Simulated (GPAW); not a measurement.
# Collinear magnetic orders of Fe3 Ag7 Fe3 001 with GPAW

Does Fe3 Ag7 Fe3 001 prefer parallel or opposed moments, or none?

Method: PBE; plane waves with GPAW's PAW setups, scalar-relativistic, in GPAW 26.7.0.

**1. Set-up**

The cell holds 13 atoms: 6 Fe and 7 Ag. Cell: a = 2.889 Å, b = 2.889 Å, c = 33.365 Å, α = 90.0°, β = 90.0°, γ = 90.0°. ideal sites on the substrate's mesh, layer spacings from atomic volumes, unrelaxed, 12 A of vacuum. Vacuum lies along c.

**2. Order 1, typed as ferro ++++++**

The parallel start comes first: it fits the smallest cell, keeps the most symmetry and shows whether parallel moments form.

order1.py reads:

```python
import json
import numpy as np
from ase import Atoms
from ase.parallel import paropen, parprint
from gpaw import GPAW

atoms = Atoms(['Fe', 'Fe', 'Fe', 'Ag', 'Ag', 'Ag', 'Ag', 'Ag', 'Ag', 'Ag', 'Fe', 'Fe', 'Fe'],
    cell=[[2.889238, 0.0, 0.0],
         [0.0, 2.889238, 0.0],
         [0.0, 0.0, 33.365172]],
    scaled_positions=[[0.0, 0.0, 0.179828],
         [0.5, 0.5, 0.222195],
         [0.0, 0.0, 0.264561],
         [0.5, 0.5, 0.316352],
         [0.0, 0.0, 0.377568],
         [0.5, 0.5, 0.438784],
         [0.0, 0.0, 0.5],
         [0.5, 0.5, 0.561216],
         [0.0, 0.0, 0.622432],
         [0.5, 0.5, 0.683648],
         [0.0, 0.0, 0.735439],
         [0.5, 0.5, 0.777805],
         [0.0, 0.0, 0.820172]],
    pbc=True,
    magmoms=[2.6, 2.6, 2.6, 0.0, 0.0, 0.0, 0.0, 0.0, 0.0, 0.0, 2.6, 2.6, 2.6])
atoms.calc = GPAW(mode={'name': 'pw', 'ecut': 450},
    xc='PBE',
    kpts={'size': (20, 20, 1), 'gamma': True},
    occupations={'name': 'fermi-dirac', 'width': 0.05},
    convergence={'density': 1e-05, 'energy': 1e-05},
    maxiter=200,
    mixer={'name': 'pulay', 'beta': 0.03, 'nmaxold': 8, 'weight': 100},
    symmetry={'tolerance': 1e-4},
    txt='order1.txt')
e = atoms.get_potential_energy(force_consistent=True)
res = {'free_energy': e, 'energy_sigma0': atoms.get_potential_energy(), 'fermi_energy': atoms.calc.get_fermi_level()}
res['moments'] = atoms.get_magnetic_moments().tolist()
res['total'] = atoms.get_magnetic_moment()
parprint('site moments (muB):', np.round(res['moments'], 3))
parprint(f"total moment: {res['total']:.3f} muB")
parprint(f'free energy: {e:.6f} eV')
atoms.calc.write('order1.gpw')
with paropen('results.json', 'w') as f:
    json.dump(res, f)
```

On the command line:

```
$ OMP_NUM_THREADS=1 mpirun -n 8 gpaw python order1.py > order1.log
```

Numbers of over 12 decimals in the logs are rounded to 6 here.

Log:

```text
site moments (muB): [ 2.943e+00  2.405e+00  2.733e+00  3.700e-02 -4.000e-03 -1.000e-03
 -0.000e+00 -1.000e-03 -4.000e-03  3.700e-02  2.733e+00  2.405e+00
  2.943e+00]
total moment: 16.542 muB
free energy: -70.218262 eV

--- order1.txt ---
Input parameters:
  mode=PW(ecut=450),
  convergence={'density': 1e-05, 'energy': 1e-05},
  kpts=MonkhorstPack(size=(20, 20, 1), gamma=True),
  maxiter=200,
  mixer=Pulay(name='pulay', nmaxold=8, beta=0.03, weight=100, sigma=0.015, g_ss=None),
  occupations=Occupations(name='fermi-dirac', width=0.05),
  symmetry=Symmetry(tolerance=0.0001),
  xc=XC(name='PBE')

Diagonalizing LCAO Hamiltonian
Converting LCAO to pw mode
   .------.
  /|      |
 * |      |
 | |      |
 | |      |
 | |      |
 | |      |
 | |      |
 | |      |
 Fe|      |
 | | Fe   |
 | |      |
 | |      |
 Fe|      |
 | | Ag   |
 | |      |
 | |      |
 Ag|      |
 | |      |
 | | Ag   |
 | |      |
 | |      |
 Ag|      |
 | |      |
 | | Ag   |
 | |      |
 | |      |
 | |      |
 Ag|      |
 | | Ag   |
 | |      |
 | |      |
 Fe|      |
 | | Fe   |
 | |      |
 | |      |
 Fe|      |
 | |      |
 | |      |
 | |      |
 | |      |
 | .------.
 |/      /
 *------*

Atoms  # Å, Bohr magnetons
|    | symbol |        x |        y |         z |    initial magnetic moments |
|----|--------|----------|----------|-----------|-----------------------------|
|  0 |     Fe | 0.000000 | 0.000000 |  5.999992 | ( 0.0000,  0.0000,  2.6000) |
|  1 |     Fe | 1.444619 | 1.444619 |  7.413574 | ( 0.0000,  0.0000,  2.6000) |
|  2 |     Fe | 0.000000 | 0.000000 |  8.827123 | ( 0.0000,  0.0000,  2.6000) |
|  3 |     Ag | 1.444619 | 1.444619 | 10.555139 | ( 0.0000,  0.0000,  0.0000) |
|  4 |     Ag | 0.000000 | 0.000000 | 12.597621 | ( 0.0000,  0.0000,  0.0000) |
|  5 |     Ag | 1.444619 | 1.444619 | 14.640104 | ( 0.0000,  0.0000,  0.0000) |
|  6 |     Ag | 0.000000 | 0.000000 | 16.682586 | ( 0.0000,  0.0000,  0.0000) |
|  7 |     Ag | 1.444619 | 1.444619 | 18.725068 | ( 0.0000,  0.0000,  0.0000) |
|  8 |     Ag | 0.000000 | 0.000000 | 20.767551 | ( 0.0000,  0.0000,  0.0000) |
|  9 |     Ag | 1.444619 | 1.444619 | 22.810033 | ( 0.0000,  0.0000,  0.0000) |
| 10 |     Fe | 0.000000 | 0.000000 | 24.538049 | ( 0.0000,  0.0000,  2.6000) |
| 11 |     Fe | 1.444619 | 1.444619 | 25.951598 | ( 0.0000,  0.0000,  2.6000) |
| 12 |     Fe | 0.000000 | 0.000000 | 27.365180 | ( 0.0000,  0.0000,  2.6000) |

Unit cell  # Å
| periodic |        x |        y |         z |   lengths |    angles |
|----------|----------|----------|-----------|-----------|-----------|
|      yes | 2.889238 | 0.000000 |  0.000000 |  2.889238 | 90.000000 |
|      yes | 0.000000 | 2.889238 |  0.000000 |  2.889238 | 90.000000 |
|      yes | 0.000000 | 0.000000 | 33.365172 | 33.365172 | 90.000000 |

Number of symmetries: 16

BZ-sampling:
  Number of BZ points: 400
  Number of IBZ points: 66

  Monkhorst-Pack size: [20, 20, 1]
  Monkhorst-Pack shift: [0.025, 0.025, 0.0]

K-points  # in reciprocal-cell coordinates
|     |                                coordinates |     weight |
|-----|--------------------------------------------|------------|
|   0 | ( -0.00000000,  -0.00000000,   0.00000000) | 0.00250000 |
|   1 | (  0.05000000,  -0.00000000,   0.00000000) | 0.01000000 |
|   2 | (  0.05000000,   0.05000000,   0.00000000) | 0.01000000 |
|   3 | (  0.10000000,  -0.00000000,   0.00000000) | 0.01000000 |
|   4 | (  0.10000000,   0.05000000,   0.00000000) | 0.02000000 |
|   5 | (  0.10000000,   0.10000000,   0.00000000) | 0.01000000 |
|   6 | (  0.15000000,  -0.00000000,   0.00000000) | 0.01000000 |
|   7 | (  0.15000000,   0.05000000,   0.00000000) | 0.02000000 |
|   8 | (  0.15000000,   0.10000000,   0.00000000) | 0.02000000 |
|   9 | (  0.15000000,   0.15000000,   0.00000000) | 0.01000000 |
| ... |                                            |            |
|  65 | (  0.50000000,   0.50000000,   0.00000000) | 0.00250000 |

Plane wave coefficients: 6097
Cutoff: 450.000000 eV

Spin-components: 2 (collinear spins)
Bands:           114
Projectors:      78
Spin-degeneracy: 1
Datatype:        complex128

Parallelization:
  kpt:    8
  domain: 1
  band:   1

Density:
  Valence electrons: 167.0
  Components: 2
  Grid points: [ 15  15 168]
  Charge: 0.0  # |e|

Potential:
  Grid points: [ 15  15 168]

species:
  Fe:
    name:    Iron
    Z:       26.0
    valence: 8
    core:    18
    charge:  0.0  # [|e|]
    compensation charges:
      type: gauss
      rc: 0.33  # [Å]
      lmax: 2
    cutoffs:
      filter: 2.06  # [Å]
      core: 2.67  # [Å]
    projectors
    | kind |    occ | energy [eV] | rcut [Å] |
    |------|--------|-------------|----------|
    |   4s |  2.000 |      -5.291 |    1.164 |
    |   4p |  0.000 |      -1.326 |    1.058 |
    |   3d |  6.000 |      -7.505 |    1.058 |
    |    s |        |      21.920 |    1.164 |
    |    p |        |      25.885 |    1.058 |
    |    d |        |      19.706 |    1.058 |

    Using partial waves for Fe as LCAO basis

  Ag:
    name:    Silver
    Z:       47.0
    valence: 17
    core:    30
    charge:  0.0  # [|e|]
    compensation charges:
      type: gauss
      rc: 0.40  # [Å]
      lmax: 2
    cutoffs:
      filter: 2.35  # [Å]
      core: 2.19  # [Å]
    projectors
    | kind |    occ | energy [eV] | rcut [Å] |
    |------|--------|-------------|----------|
    |   5s |  1.000 |      -4.401 |    1.286 |
    |   4p |  6.000 |     -58.577 |    1.328 |
    |   5p |  0.000 |      -0.738 |    1.328 |
    |   4d | 10.000 |      -7.446 |    1.180 |
    |    s |        |      22.811 |    1.286 |
    |    d |        |      19.766 |    1.180 |

    Using partial waves for Ag as LCAO basis

Reference energy: -1219901.512076  # eV

eigensolver:
  PPCG
  Converge bands: occupied
  niter=2

density mixing:
  Pulay-Mixer
  Linear mixing parameters: 0.03
  Old densities: 8
  Fourier metric: weight=100, sigma=0.015

occupation numbers:
  Fermi-Dirac:
    width: 0.0500  # eV

poisson solver:
  ecut: 3600.000000  # eV

xc functional:
  name: PBE with 2 nearest neighbor stencil

convergence criteria:
- Maximum integral of absolute [dens]ity change: 1e-05 electrons / valence electron
- Maximum [total energy] change in last 3 cyles: 1e-05 eV / valence electron
- Maximum integral of absolute [eigenst]ate change: 4e-08 eV^2 / valence electron
maximum number of iterations: 200

SCF iterations
|iter     |      energy | eigst |  dens |  magmom |
|---------|-------------|-------|-------|---------|
|iter:   1|       0s | -116.726480 | +0.09 |       | +15.6194|
|iter:   2|      20s | -589.053178 | +1.43 | -0.49 | +15.2051|
|iter:   3|      40s | -110.261164 | +0.65 | -0.39 | +15.0867|
|iter:   4|      60s |  -76.746685 | -0.13 | -0.81 | +15.1153|
|iter:   5|      80s |  -78.779331 | -1.41 | -1.08 | +15.1319|
|iter:   6|     100s |  -71.629953 | -1.77 | -1.07 | +15.2900|
|iter:   7|     120s |  -70.790375 | -2.54 | -1.17 | +15.3174|
|iter:   8|     139s |  -72.534955 | -1.71 | -1.28 | +15.4338|
|iter:   9|     159s |  -70.414729 | -2.45 | -1.25 | +15.4044|
|iter:  10|     179s |  -69.890110 | -2.43 | -1.47 | +15.3790|
[... 25 iterations left out ...]
|iter:  36|     682s |  -70.178765c| -7.56c| -4.19 | +16.5380|
|iter:  37|     698s |  -70.178768c| -7.64c| -4.25 | +16.5388|
|iter:  38|     712s |  -70.178770c| -7.61c| -4.32 | +16.5393|
|iter:  39|     722s |  -70.178771c| -7.83c| -4.40 | +16.5399|
|iter:  40|     731s |  -70.178771c| -8.22c| -4.45 | +16.5401|
|iter:  41|     741s |  -70.178773c| -7.88c| -4.46 | +16.5408|
|iter:  42|     750s |  -70.178773c| -7.72c| -4.58 | +16.5415|
|iter:  43|     760s |  -70.178773c| -8.25c| -4.84 | +16.5418|
|iter:  44|     770s |  -70.178773c| -8.21c| -4.96 | +16.5420|
|iter:  45|     779s |  -70.178774c| -8.70c| -5.13c| +16.5421|

Converged in 45 steps
Energy contributions relative to reference atoms: (reference = -1219901.512076)

Energy contributions:
  Kinetic:          50.933432
  Coulomb:         -49.628253
  Zero:              2.097987
  External:          0.000000
  Xc:              -73.542451
  Entropy:          -0.078978
  Spinorbit:         0.000000
  ----------------------------
  Free energy:     -70.218262
  Extrapolated:    -70.178774

dipole moment: (-55.190369, -55.190369, -0.000958)  # |e|*Ang

Total magnetic moment: (0.000000, 0.000000, 16.542132)

Local magnetic moments
|        x |        y |         z |
|----------|----------|-----------|
| 0.000000 | 0.000000 |  2.942819 |  # Fe   0
| 0.000000 | 0.000000 |  2.404536 |  # Fe   1
| 0.000000 | 0.000000 |  2.732569 |  # Fe   2
| 0.000000 | 0.000000 |  0.036562 |  # Ag   3
| 0.000000 | 0.000000 | -0.003688 |  # Ag   4
| 0.000000 | 0.000000 | -0.000830 |  # Ag   5
| 0.000000 | 0.000000 | -0.000304 |  # Ag   6
| 0.000000 | 0.000000 | -0.000830 |  # Ag   7
| 0.000000 | 0.000000 | -0.003688 |  # Ag   8
| 0.000000 | 0.000000 |  0.036562 |  # Ag   9
| 0.000000 | 0.000000 |  2.732569 |  # Fe  10
| 0.000000 | 0.000000 |  2.404536 |  # Fe  11
| 0.000000 | 0.000000 |  2.942819 |  # Fe  12

Fermi level: 4.992
Eigenvalues  # (at kpt = [-0.000, -0.000, 0.000])
| band index |      eig [eV] | occ [0-1] |      eig [eV] | occ [0-1] |
|------------|---------------|-----------|---------------|-----------|
|          0 |       -50.888 |     1.000 |       -50.833 |     1.000 |
|        ... |               |           |               |           |
|         78 |         2.747 |     1.000 |         5.248 |     0.006 |
|         79 |         2.748 |     1.000 |         5.263 |     0.004 |
|         80 |         2.748 |     1.000 |         5.333 |     0.001 |
|         81 |         2.938 |     1.000 |         5.333 |     0.001 |
|         82 |         2.969 |     1.000 |         5.333 |     0.001 |
|         83 |         3.163 |     1.000 |         5.333 |     0.001 |
|         84 |         3.163 |     1.000 |         5.941 |     0.000 |
|         85 |         3.242 |     1.000 |         5.998 |     0.000 |
|         86 |         3.242 |     1.000 |         5.998 |     0.000 |
|         87 |         3.380 |     1.000 |         6.044 |     0.000 |
|         88 |         3.988 |     1.000 |         6.044 |     0.000 |
|         89 |         4.055 |     1.000 |         6.423 |     0.000 |
|         90 |         4.055 |     1.000 |         6.598 |     0.000 |
|         91 |         4.056 |     1.000 |         6.598 |     0.000 |
|         92 |         4.056 |     1.000 |         6.599 |     0.000 |
|         93 |         4.377 |     1.000 |         6.599 |     0.000 |
|        ... |               |           |               |           |
|        113 |        16.821 |     0.000 |        17.043 |     0.000 |

No gap
No difference between direct/indirect transitions
```

Elapsed: 14 min, on 8 MPI ranks of Arm Neoverse V2, shared host; peak memory 3.7 GiB.

Spin moment in the augmentation sphere by atom:

```tsv
atom	spin moment in the augmentation sphere (μB)
Fe1	2.94
Fe2	2.40
Fe3	2.73
Ag4	0.04
Ag5	0.00
Ag6	0.00
Ag7	0.00
Ag8	0.00
Ag9	0.00
Ag10	0.04
Fe11	2.73
Fe12	2.40
Fe13	2.94
```

This step gave:

```yaml
magnetization: 16.54 μB
final_state: ferromagnetic
```

After 45 cycles the largest moment stands at 2.94 μB.

(Continued in part 2 of 2.)

[Logs and program files are shortened in this print: banners, set-up blocks, solver, clock and traceback lines can be left out without a mark of their own.]

[Logs are printed without paths, hosts, clocks, repeated set-up lines and the standing remarks that a program may print on its own settings, such as how far it seeks lower states.]

[Hosts, paths, dates, database ids (printed as entryN), source tags and the programs' standing remarks are cut or masked in the printed files.]

[Where a cell is said to come from a database of computed structures, the database is the Materials Project.]
